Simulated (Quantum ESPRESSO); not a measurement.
# AlAs, zinc blende: band edges under a change of volume

How fast do the gaps move when the cell is scaled evenly? The geometries come from a scalar-relativistic relaxation.

Calculated with Quantum ESPRESSO 7.5, PBE+SOC, PseudoDojo fr-pbe-0.4 fully relativistic norm-conserving potentials, cutoff 1170 eV, Fermi–Dirac smearing 0.02 eV, k-mesh 8×8×8, no spin polarisation.

Reference cell, relaxed at zero pressure with PBE (F-43m): a = 4.0503 Å, b = 4.0503 Å, c = 4.0503 Å, α = 60.00°, β = 60.00°, γ = 60.00°.

```
atom       x       y       z
  As  0.7500  0.7500  0.7500
  Al  0.0000  0.0000  0.0000
```

Levels are read on the k-mesh and along lines from Γ to X = (0.5, 0, 0.5), L = (0.5, 0.5, 0.5), K = (0.375, 0.375, 0.75) and W = (0.5, 0.25, 0.75) in the reciprocal basis of this cell (the letters only name these points), and count from the highest filled level.

| ln(V/V0) | gap (eV) | direct gap at Γ (eV) | lowest empty at X (eV) | lowest empty at L (eV) |
| --- | --- | --- | --- | --- |
| −0.0619 | 1.292 | 2.159 | 1.292 | 2.144 |
| −0.0408 | 1.331 | 1.992 | 1.331 | 2.066 |
| −0.0202 | 1.367 | 1.831 | 1.367 | 1.990 |
| 0.0000 | 1.401 | 1.675 | 1.401 | 1.917 |
| 0.0392 | 1.379 | 1.379 | 1.463 | 1.777 |
| 0.0583 | 1.238 | 1.238 | 1.492 | 1.711 |

**Question.** Fit the direct gap at Γ and give it at ln(V/V0) = 0.0198, a row left out above.

A straight line through the 6 rows: the means are −0.004233 for ln(V/V0) and 1.7123 for the level, Σ(Δx)² = 0.01073 and ΣΔxΔy = −0.08218, so the slope is −0.08218/0.01073 = −7.6569 and the intercept 1.7123 − (−7.6569)(−0.004233) = 1.6799.

The slope is the volume deformation potential of this gap, −7.66 eV, as a mean over the range. The line gives 1.528 eV. The run itself gives 1.525 eV, so the estimate misses by 0.003 eV; the fitted rows themselves lie up to 0.005 eV off the law.

The lowest empty level changes place along the table: at X at −0.0619, at Γ at 0.0392.

The gap is direct at Γ at ln(V/V0) = 0.0392 and 0.0583 and indirect in the other rows. Semilocal functionals give gaps that are too small, and the error differs from valley to valley, so the order of close valleys can be wrong too.

Measured cost of this study's runs, whether or not they are used above (Quantum ESPRESSO's pw.x, AlAs, 2 atoms, k-mesh 8×8×8, cutoff 1170.1 eV), all on 4 MPI ranks of Arm Neoverse V1, shared host:

| run | level | runs | wall time |
| --- | --- | --- | --- |
| cell relaxation | PBE | 1 | 18 s |
| SCF and bands at fixed density | PBE, spin-orbit | 7 | 65 to 69 s each |

[Logs are printed without paths, hosts, clocks, repeated set-up lines and the standing remarks that a program may print on its own settings, such as how far it seeks lower states.]
